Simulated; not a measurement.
## MgS(100) slab (72 atoms): cheaper and dearer calculations compared

One fixed geometry of MgS(100) slab (72 atoms) is solved on a ladder of settings. A setting counts as converged where the r.m.s. difference of forces stays under 1 % of the r.m.s. force.

Method: Kohn-Sham DFT, PBE, PAW (set soft_2), plane waves.

## 1. The structure

The cell holds 72 atoms: 36 Mg and 36 S. Cell: a = 11.031 Å, b = 11.031 Å, c = 21.800 Å, α = 90.0°, β = 90.0°, γ = 90.0°. It derives from MgS (rock-salt). Rock-salt MgS (a = 5.2 Å), (100) slab of 4 repeat layers, 3 x 3 surface cells, 14 Å of vacuum; not relaxed, displaced by a Gaussian of 0.02 Å. Vacuum lies along c.

Before any run, some limits are plain. Beside vacuum, support functions can miss their usual error bounds without a warning. Only the Γ point is sampled in the main run, in a cell whose shortest periodic width is 11 Å.

## 2. Plane-wave single point

This run is the reference for what follows, at a cutoff of 420 eV.

Contents of input.yaml:

```yaml
crystal:
  lattice:
    - [11.03087, 0.0, 0.0]
    - [0.0, 11.03087, 0.0]
    - [0.0, 0.0, 21.8]
  atoms:
    - { symbol: Mg, position: [0.00245, 0.99902, 0.31998] }
    - { symbol: S, position: [0.16862, 0.16445, 0.32127] }
    - { symbol: Mg, position: [0.16958, 0.1691, 0.44147] }
    - { symbol: S, position: [0.00094, 0.33498, 0.44176] }
    - { symbol: Mg, position: [0.00233, 0.00043, 0.55887] }
    - { symbol: S, position: [0.17144, 0.1647, 0.56179] }
    - { symbol: Mg, position: [0.1691, 0.16654, 0.68074] }
    - { symbol: S, position: [0.00267, 0.33243, 0.67981] }
    - { symbol: Mg, position: [0.00181, 0.33277, 0.31898] }
    - { symbol: S, position: [0.16814, 0.49742, 0.32058] }
    - { symbol: Mg, position: [0.16549, 0.50179, 0.44043] }
    - { symbol: S, position: [0.00395, 0.66326, 0.44067] }
    - { symbol: Mg, position: [0.00294, 0.33596, 0.56045] }
    - { symbol: S, position: [0.16781, 0.49884, 0.55852] }
    - { symbol: Mg, position: [0.16835, 0.50058, 0.67968] }
    - { symbol: S, position: [0.00564, 0.66623, 0.67925] }
    - { symbol: Mg, position: [0.00246, 0.66736, 0.32119] }
    - { symbol: S, position: [0.16746, 0.83358, 0.31909] }
    - { symbol: Mg, position: [0.16871, 0.83125, 0.44008] }
    - { symbol: S, position: [0.0008, 0.99861, 0.44005] }
    - { symbol: Mg, position: [0.0024, 0.66498, 0.55914] }
    - { symbol: S, position: [0.17022, 0.83466, 0.56006] }
    - { symbol: Mg, position: [0.16684, 0.83239, 0.67931] }
    - { symbol: S, position: [0.0031, 0.99899, 0.67839] }
    - { symbol: Mg, position: [0.33243, 0.99964, 0.322] }
    - { symbol: S, position: [0.50377, 0.1626, 0.32057] }
    - { symbol: Mg, position: [0.50478, 0.16582, 0.43944] }
    - { symbol: S, position: [0.33983, 0.33314, 0.43827] }
    - { symbol: Mg, position: [0.33351, 0.00049, 0.55961] }
    - { symbol: S, position: [0.49954, 0.1652, 0.55971] }
    - { symbol: Mg, position: [0.50163, 0.16639, 0.68114] }
    - { symbol: S, position: [0.33418, 0.33367, 0.67904] }
    - { symbol: Mg, position: [0.33432, 0.33018, 0.32056] }
    - { symbol: S, position: [0.50225, 0.49579, 0.32216] }
    - { symbol: Mg, position: [0.5005, 0.50044, 0.44054] }
    - { symbol: S, position: [0.33518, 0.66592, 0.43974] }
    - { symbol: Mg, position: [0.33721, 0.33524, 0.55985] }
    - { symbol: S, position: [0.5022, 0.49789, 0.5601] }
    - { symbol: Mg, position: [0.50052, 0.49962, 0.67791] }
    - { symbol: S, position: [0.33431, 0.66593, 0.67798] }
    - { symbol: Mg, position: [0.33346, 0.66678, 0.32071] }
    - { symbol: S, position: [0.50008, 0.83398, 0.32187] }
    - { symbol: Mg, position: [0.50354, 0.83631, 0.44021] }
    - { symbol: S, position: [0.33714, 0.99958, 0.44269] }
    - { symbol: Mg, position: [0.33588, 0.6648, 0.55896] }
    - { symbol: S, position: [0.50447, 0.83381, 0.5611] }
    - { symbol: Mg, position: [0.50344, 0.83287, 0.67887] }
    - { symbol: S, position: [0.33769, 0.99785, 0.67793] }
    - { symbol: Mg, position: [0.66634, 0.00199, 0.32123] }
    - { symbol: S, position: [0.83168, 0.16288, 0.32321] }
    - { symbol: Mg, position: [0.83547, 0.1674, 0.44173] }
    - { symbol: S, position: [0.66569, 0.33261, 0.43953] }
    - { symbol: Mg, position: [0.66737, 0.99989, 0.55984] }
    - { symbol: S, position: [0.8371, 0.16632, 0.55938] }
    - { symbol: Mg, position: [0.83724, 0.16678, 0.67955] }
    - { symbol: S, position: [0.67043, 0.3333, 0.67853] }
    - { symbol: Mg, position: [0.6688, 0.32931, 0.32166] }
    - { symbol: S, position: [0.83223, 0.49923, 0.32129] }
    - { symbol: Mg, position: [0.83406, 0.49847, 0.43958] }
    - { symbol: S, position: [0.66577, 0.66565, 0.43904] }
    - { symbol: Mg, position: [0.66782, 0.33384, 0.55936] }
    - { symbol: S, position: [0.83582, 0.49969, 0.55946] }
    - { symbol: Mg, position: [0.83797, 0.49717, 0.6785] }
    - { symbol: S, position: [0.66508, 0.66824, 0.67714] }
    - { symbol: Mg, position: [0.66477, 0.67077, 0.32164] }
    - { symbol: S, position: [0.83318, 0.83014, 0.32117] }
    - { symbol: Mg, position: [0.83605, 0.83328, 0.43992] }
    - { symbol: S, position: [0.66747, 0.0014, 0.43988] }
    - { symbol: Mg, position: [0.66654, 0.67126, 0.55961] }
    - { symbol: S, position: [0.83288, 0.83252, 0.55981] }
    - { symbol: Mg, position: [0.83589, 0.83316, 0.67842] }
    - { symbol: S, position: [0.67045, 0.99737, 0.67906] }
kpoints:
  mp_grid: { grid: [1, 1, 1] }
hamiltonian:
  xc: pbe
scf:
  occupations: { method: fixed }
output:
  forces: true
  populations: true
  dos:
    method: { smearing: { sigma: 0.1 } }
    de: 0.1
    projected: { site_lists: { Mg: [Mg], S: [S] } }
  eigenvalues: true
  write_density: true
  write_potential: true
  volumetric_format: npy
  elf: true
```

On the command line:

```
dft run input.yaml --threads 4 --pin off --max-ram 8192MiB --backend cpu --events-out ev --progress --plain --runs-dir out
```

Numbers of over 12 decimals in the logs are rounded to 6 here.

What it wrote:

```text
Engine: dft, aarch64-unknown-linux-gnu
Pseudopotentials: kind: paw
Pseudopotential: Mg, paw, valence charge 10, recommended cutoff 420 eV (normal), Mg.paw
Pseudopotential: S, paw, valence charge 6, recommended cutoff 420 eV (normal), S.paw
[... 5 lines on functional and potentials left out ...]
Crystal: 72 atoms, lattice volume = 2652.626 Å³
Basis set: ecut = 420 eV, 51813 PW (Γ), exchange–correlation on 150×150×300 points (8 copies of the dense FFT grid, shifted against one another)
Bands: 360, of which v1, the nominal top of the filled ones, is band 288 counted from 1 (287 counted from 0)
Symmetry: 1 space group operations
Space group: P1 (ITA 1), of the structure as read, at distance tolerance 1.4e-4 Å
k-points: 1
[... 5 lines on functional and potentials left out ...]
Initial density: superposition of atomic densities (neutral atoms: chi_scale 0, normalization atom), corrected by the library's trained network
Initial wavefunctions: pseudopotential atomic-orbital guess
Functional: x = pbe(κ = 0.804, μ = 0.219515), c = pbe(β = 0.066725)
SCF iter   1: F=—  HF=-101824.534907 eV  |F-HF|=—  |Δ(HF+E_count)|=         —  Δρ=1.30e-3  dr2=7.06e-2  ethr=1.77e-3  ⟨swp⟩=5.0  Hψ=1162  notcnv=0  defer=69
preconditioner: auto → Resta (q_TF=auto, 2.115 Å⁻¹)  ε∞=2.7  [insulator: Δε(μ)=2.872 eV  Ē_g=9.514 eV  n_scr=418 (ndim 8)  ℏωp=12.2 eV  f_vac=0.476  ε∞_Penn≈2.7  vacuum switching on, ρ_ref=6.6e-3 e/Å³]
SCF iter   2: F=—  HF=-101824.517707 eV  |F-HF|=—  |Δ(HF+E_count)|=   1.72e-2  Δρ=5.07e-4  dr2=6.45e-3  ethr=1.23e-5  ⟨swp⟩=3.0  Hψ=562  notcnv=0  defer=70
SCF iter   3: F=—  HF=-101824.521634 eV  |F-HF|=—  |Δ(HF+E_count)|=   3.93e-3  Δρ=2.03e-4  dr2=1.03e-3  ethr=1.12e-6  ⟨swp⟩=3.0  Hψ=441  notcnv=0  defer=70
SCF iter   4: F=—  HF=-101824.522662 eV  |F-HF|=—  |Δ(HF+E_count)|=   1.03e-3  Δρ=3.60e-5  dr2=8.82e-5  ethr=1.79e-7  ⟨swp⟩=2.0  Hψ=441  notcnv=0  defer=70
SCF iter   5: F=—  HF=-101824.524044 eV  |F-HF|=—  |Δ(HF+E_count)|=   1.38e-3  Δρ=1.28e-5  dr2=6.35e-6  ethr=1.53e-8  ⟨swp⟩=2.0  Hψ=607  notcnv=0  defer=66
SCF iter   6: F=—  HF=-101824.524053 eV  |F-HF|=—  |Δ(HF+E_count)|=   9.09e-6  Δρ=3.31e-6  dr2=5.69e-7  ethr=1.10e-9  ⟨swp⟩=2.0  Hψ=439  notcnv=0  defer=66
SCF iter   7: F=-101824.524054 eV  HF=-101824.524054 eV  |F-HF|=9.72e-9  |Δ(HF+E_count)|=   4.26e-7  Δρ=8.98e-7  dr2=4.36e-8  ethr=1.74e-11  ⟨swp⟩=27.0  Hψ=3947  notcnv=0
SCF 1 converged in 7 iterations: F = -101824.524054 eV  dr2 = 4.36e-8
  greatest PAW one-centre occupation: 1.000 electrons in one spin orbital (limit 2), on the Mg atom at site 28 (counted from 0), in its partial waves of l = 0
WARN: The output density's exchange-correlation potential varies sharply where the density is thin. Do not read a vacuum level from v_tot or v_xc, or from such a field of the output density. On a cell that repeats whose density bears no net charge and no dipole along the vacuum's axis use v_es (v_loc + v_h of the components); [...]
SCF converged after 7 iterations
Free energy (F): -101824.524054 eV
Harris-Foulkes:  -101824.524054 eV  (|F-HF|=9.72e-9)
Internal energy: -101824.524054 eV  (E = F + TS)
E sigma→0 (E₀):  -101824.524054 eV
Fermi energy:    0.552566 eV
--- Per-component energies (eV) ---
  E_band       = -15280.435276
  E_kinetic    = 6647.881912
  E_local      = -315308.962088  (includes V_loc(G=0)·N_el)
  E_nonlocal   = 4440.503349
  E_hartree    = 147354.640625
  E_xc         = -4582.683144
  E_vxc        = -4550.821703  (∫ρ·V_xc dr)
  E_paw        = -32153.836999  (= ΣΔE_a)
  E_vpaw       = -1218.400807  (= ΣTr[D̂ρ^β])
  E_aug_tail   = -0.000053  (compensation charges beyond the density's cutoff)
  E_ewald      = 91777.932344
  E_smearing   = -0.000000  (= −TS)
  E_closure    = 0.000000  (closes the sum)
  Σ components = -101824.524054   (vs F -101824.524054, Δ=0.00e0)
--- Forces (eV/Å), atoms counted from 1 ---
  atom   1  Mg    -0.14950292    -0.01462899     0.70562793
  atom   2  S     -0.09574800     0.09197609    -0.53326268
  atom   3  Mg     0.01330593    -0.04664347    -0.01280913
  atom   4  S      0.10111029    -0.21004902    -0.21933004
  atom   5  Mg     0.02477174    -0.03594497     0.10482297
  atom   6  S     -0.21804951     0.24947223    -0.18347971
  atom   7  Mg     0.07067826    -0.09253184    -0.71275664
  atom   8  S      0.01311640     0.03507797     0.57276408
  atom   9  Mg    -0.13264441     0.04372612     0.79758865
  atom  10  S     -0.05436945     0.10727038    -0.56696905
  atom  11  Mg     0.23396549    -0.21329713    -0.14913816
  atom  12  S     -0.20061179     0.28617608    -0.09012485
  atom  13  Mg    -0.01584547    -0.19636972     0.02586493
  atom  14  S      0.12727583     0.03362592     0.14557245
[...]
atom  71  Mg    -0.03735112    -0.04890463    -0.57723974
  atom  72  S      0.01490795     0.26230595     0.61991876
  max |Σ_I F_I| component: 2.75e-5 eV/Å
--- Band table (eV) ---
  k-point 0: bands = ["-74.7934", "-74.7315", "-74.7149", "-74.7040", [... 344 levels ...], "6.8117", "6.8521", "6.9975", "7.0057", "7.0077", "7.0102", "7.0149", "7.0234", "7.0285", "7.0291", "7.3567", "7.3695"]
--- Löwdin populations: 72 sites ---
  site symbol       q [e]
     0     Mg      8.5453
     1      S      7.3028
     2     Mg      8.5584
[...]
71      S      7.3013
  spilling = 0.008852 (of n_electrons = 576.000000)
```

The job ended after 29 s (4 threads of Arm Neoverse V2, shared host; peak memory 2.7 GiB; 1.9 min of CPU time).

In the SCF lines HF is the Harris–Foulkes energy and dr2 the Hartree energy of the density residual, in eV; the loop may stop once dr2 is under the threshold and the program's other checks hold. Hψ counts applications of the Hamiltonian.

The program notes that the exchange-correlation potential is rough where the density is thin.

Numbers from this run:

```
free energy                                      : -101824.5241 eV
free energy per atom                             : -1414.2295 eV/atom
SCF cycles                                       : 7
r.m.s. force component                           : 0.2823 eV/Å
longest force                                    : 0.8097 eV/Å
Fermi energy                                     : 0.5526 eV
gap (highest filled to lowest empty level) : 2.862 eV
potential in mid-vacuum, over the Fermi level    : 4.798 eV
potential 4.5 Å over the upper face              : 4.795 eV
potential 4.5 Å under the lower face             : 4.8 eV
spilling of the projection                       : 0.008852
```

The r.m.s. force component of 0.28 eV/Å sets the scale for the differences below.

## 3. Own harder PAW set (620 eV)

Another set of potentials is tried, to see how much of the result hangs on them. Both sets freeze the same number of core electrons. Besides, the cutoff goes from 420 to 620 eV.

This step: Kohn-Sham DFT, PBE, PAW (dft set), plane waves.

input.yaml, the sections that differ from step 2:

```yaml
hamiltonian:
  xc: pbe
  pseudopotentials: { kind: paw, source: dft }
output:
  forces: true
  populations: intrinsic
  dos:
    method: { smearing: { sigma: 0.15 } }
    de: 0.1
    projected: { site_lists: { Mg: [Mg], S: [S] } }
  eigenvalues: true
# crystal, kpoints, scf: as in step 2
```

What it wrote:

```text
[...]
Crystal: 72 atoms, lattice volume = 2652.626 Å³
Basis set: ecut = 620 eV, 93085 PW (Γ), exchange–correlation on 216×216×400 points (8 copies of the dense FFT grid, shifted against one another)
Bands: 360, of which v1, the nominal top of the filled ones, is band 288 counted from 1 (287 counted from 0)
Symmetry: 1 space group operations
[...]
k-points: 1
[...]
SCF iter   1: F=—  HF=-101845.443664 eV  |F-HF|=—  |Δ(HF+E_count)|=         —  Δρ=3.36e-2  dr2=6.52e1  ethr=3.10e-3  ⟨swp⟩=6.0  Hψ=1234  notcnv=0  defer=69
[...]
SCF iter   9: F=—  HF=-101824.161401 eV  |F-HF|=—  |Δ(HF+E_count)|=   1.34e-7  Δρ=1.98e-6  dr2=2.00e-7  ethr=3.15e-10  ⟨swp⟩=2.0  Hψ=516  notcnv=0  defer=70
SCF iter  10: F=-101824.161401 eV  HF=-101824.161401 eV  |F-HF|=1.09e-8  |Δ(HF+E_count)|=   4.02e-8  Δρ=5.97e-7  dr2=1.90e-8  ethr=1.74e-11  ⟨swp⟩=29.0  Hψ=3373  notcnv=0
SCF 1 converged in 10 iterations: F = -101824.161401 eV  dr2 = 1.90e-8
[...]
SCF converged after 10 iterations
Free energy (F): -101824.161401 eV
[...]
Internal energy: -101824.161401 eV  (E = F + TS)
E sigma→0 (E₀):  -101824.161401 eV
Fermi energy:    0.551206 eV
[...]
Σ components = -101824.161401   (vs F -101824.161401, Δ=0.00e0)
--- Forces (eV/Å), atoms counted from 1 ---
  atom   1  Mg    -0.14993394    -0.01476351     0.70440738
  atom   2  S     -0.09576075     0.09226940    -0.53328163
  atom   3  Mg     0.01311781    -0.04699112    -0.01230950
  atom   4  S      0.10112675    -0.21026842    -0.21866398
[...]
atom  72  S      0.01480052     0.26271921     0.61999382
  max |Σ_I F_I| component: 1.55e-5 eV/Å
--- Band table (eV) ---
[...]
--- intrinsic populations: 72 sites ---
  site symbol       q [e]
     0     Mg      8.5555
     1      S      7.4282
     2     Mg      8.5684
[...]
71      S      7.4300
  spilling = -0.000000 (of n_electrons = 576.000000)
```

Run time: 53 s. Hardware: 4 threads; peak memory 5.4 GiB.

Keys that differ from the reference: hamiltonian.pseudopotentials.kind = "paw" and hamiltonian.pseudopotentials.source = "dft".

Forces differ from the reference by 0.67 meV/Å r.m.s., 0.24 % of their size. It took 53 s and 10 cycles; the reference's time can't be set against it, since the two runs asked for unlike analyses.

## 4. Support functions low

With localised support functions most steps grow linearly with size, though the diagonalisation grows faster unless the density matrix is cut; this run measures error and cost at this size.

This step: Kohn-Sham DFT, PBE, PAW (set soft_2), localised support functions (low).

input.yaml, the sections that differ from step 3:

```yaml
hamiltonian:
  xc: pbe
scf:
  occupations: { method: fixed }
  eigensolver: { kind: { support_functions: { accuracy: low } } }
  mixing: { beta: 0.2 }
  max_iter: 150
output:
  forces: true
  populations: true
  dos:
    method: { smearing: { sigma: 0.1 } }
    de: 0.1
    projected: { site_lists: { Mg: [Mg], S: [S] } }
  eigenvalues: true
# crystal, kpoints: as in step 3
```

What it wrote:

```text
Warning: scf.eigensolver.kind.support_functions: disabling space-group detection — the functions' gradient is summed over unrotated k-points, so no spatial operation reduces the k-mesh or symmetrises the density; time reversal is kept, so that k and −k are solved as one point where they differ and the mesh holds both, and exact exchange and, on two spinor components, a DFT+U term hold to it where the run has them: [...]
settings of this run that can trade accuracy for cost: scf.eigensolver.kind.support_functions; scf.eigensolver.kind.support_functions.accuracy: low [...]
[...]
Crystal: 72 atoms, lattice volume = 2652.626 Å³
Basis set: ecut = 420 eV, 51813 PW (Γ), exchange–correlation on 150×150×300 points (8 copies of the dense FFT grid, shifted against one another)
Bands: 346, of which v1, the nominal top of the filled ones, is band 288 counted from 1 (287 counted from 0)
Symmetry: 1 space group operations
k-points: 1
[...]
SCF iter   1: F=—  HF=-101833.179373 eV  |F-HF|=—  |Δ(HF+E_count)|=         —  Δρ=3.78e-2  dr2=7.97e1  ethr=1.00e-1
[...]
SCF iter  13: F=—  HF=-101824.542196 eV  |F-HF|=—  |Δ(HF+E_count)|=   2.19e-3  Δρ=5.07e-5  dr2=6.06e-5  ethr=4.23e-8  κ⁻¹=3.1e-6(r=7)
SCF iter  14: F=-101824.542950 eV  HF=-101824.542964 eV  |F-HF|=1.34e-5  |Δ(HF+E_count)|=   7.68e-4  Δρ=2.09e-5  dr2=1.19e-5  ethr=1.05e-8
SCF 1 converged in 14 iterations: F = -101824.557077 eV  dr2 = 1.19e-5
[...]
output.dos: on the support functions the solved levels are converged up to 4.999 eV from the Fermi level, so that the curves end at 4.354 eV, below the run's highest bands: a larger scf.n_extra_bands or scf.max_iter (beside forces or a stress its default or more) can extend them
SCF converged after 14 iterations
Stability not checked: this state was not tested for a lower state beside it, because the mixer in use, unlike msr1, does not test its closes by its own steps (another_mixer; see scf.mixing.algorithm and scf.lower_state_search)
Free energy (F): -101824.557077 eV
[...]
Internal energy: -101824.557077 eV  (E = F + TS)
E sigma→0 (E₀):  -101824.557077 eV
Fermi energy:    0.551631 eV
[...]
Σ components = -101824.557077   (vs F -101824.557077, Δ=0.00e0)
--- Forces (eV/Å), atoms counted from 1 ---
  atom   1  Mg    -0.14990025    -0.01467376     0.70314721
  atom   2  S     -0.09585905     0.09201661    -0.53340722
  atom   3  Mg     0.01327112    -0.04673464    -0.01471507
  atom   4  S      0.10120928    -0.21024404    -0.21952954
[...]
atom  72  S      0.01483374     0.26255167     0.61986557
  max |Σ_I F_I| component: 9.62e-3 eV/Å
--- Band table (eV) ---
[...]
--- Löwdin populations: 72 sites ---
  site symbol       q [e]
     0     Mg      8.5453
     1      S      7.3030
     2     Mg      8.5584
[...]
71      S      7.3014
  spilling = 0.008851 (of n_electrons = 576.000000)
[...]
```

Run time: 93 s. Hardware: 4 threads; peak memory 3.3 GiB.

The program notes that the band table was not solved further than the SCF left it and it switched symmetry off.

Keys that differ from the reference: support_functions.accuracy = "low", scf.max_iter = 150 and scf.mixing.beta = 0.2.

Forces differ from the reference by 0.79 meV/Å r.m.s., 0.28 % of their size, well within a tolerance of 1 %; the energy by -0.46 meV/atom. It took 93 s and 14 cycles; the reference's time can't be set against it, since the two runs asked for unlike analyses.

(Continued in part 2 of 4.)

[Logs are printed without paths, hosts, clocks, repeated set-up lines and the standing remarks that a program may print on its own settings, such as how far it seeks lower states.]

[Hosts, paths, dates, database ids (printed as entryN), source tags and the programs' standing remarks are cut or masked in the printed files.]
